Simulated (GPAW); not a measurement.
Computed results, one entry a study.

```
! title: An In chain with one bond drawn out by 1.4 Å: converging a transmission
! method: GPAW LCAO, PAW setups; Landauer transmission from Green's functions with principal layers (ASE), zero bias (and 1 further level or step)
! program: GPAW 26.7.0
! settings of one run: szp(dzp) basis, PBE, grid spacing 0.2 Å, smearing width 0.1 eV, energies (-2, 2, 0.05) eV, broadening 0.0001 eV, 1×1×3 SCF mesh, 13 k-points along the leads, period 8.85 Å, temperature 500 K, bias (0.1, 0.2, 0.5, 1, 1.5, 2) V, stretch 1.4 Å
! cost: 17 runs, 12 min in all on 1 thread of Arm Neoverse V2, shared host (the runs of this entry)
! notes: The geometry was built from estimated bond lengths and not relaxed, so the numbers describe this model structure. Spin-orbit coupling is left out, which matters for the heavy atoms here. The currents use the zero-bias T(E) throughout, which holds only while the bias is small against the distance to the nearest feature. Within about eight thermal energies of the Fermi level ln T(E) bends sharply from one computed energy to the next, or the lead’s channel count changes, so the thermal averages, above all the thermopower, rest on an interpolation that may be rough.
! conductance at the base settings: 0.967 G₀
! range over the k-points along the lead (2 to 30): 0.920 to 0.980 G₀
! range over the k-points along the junction cell (1 to 6): 0.967 to 1.08 G₀
! range over the grid spacing (0.14 to 0.3 Å): 0.967 to 0.970 G₀
! range over the smearing (0.01 to 0.4 eV): 0.593 to 1.18 G₀
CELL_PARAMETERS angstrom
9.00000 0.00000 0.00000
0.00000 9.00000 0.00000
0.00000 0.00000 30.90000
ATOMIC_POSITIONS crystal
In 0.50000 0.50000 0.04773
In 0.50000 0.50000 0.14320
In 0.50000 0.50000 0.23867
In 0.50000 0.50000 0.33414
In 0.50000 0.50000 0.42961
In 0.50000 0.50000 0.57039
In 0.50000 0.50000 0.66586
In 0.50000 0.50000 0.76133
In 0.50000 0.50000 0.85680
In 0.50000 0.50000 0.95227
```

[Logs are printed without paths, hosts, clocks, repeated set-up lines and the standing remarks that a program may print on its own settings, such as how far it seeks lower states.]

[Hosts, paths, dates, database ids (printed as entryN), source tags and the programs' standing remarks are cut or masked in the printed files.]
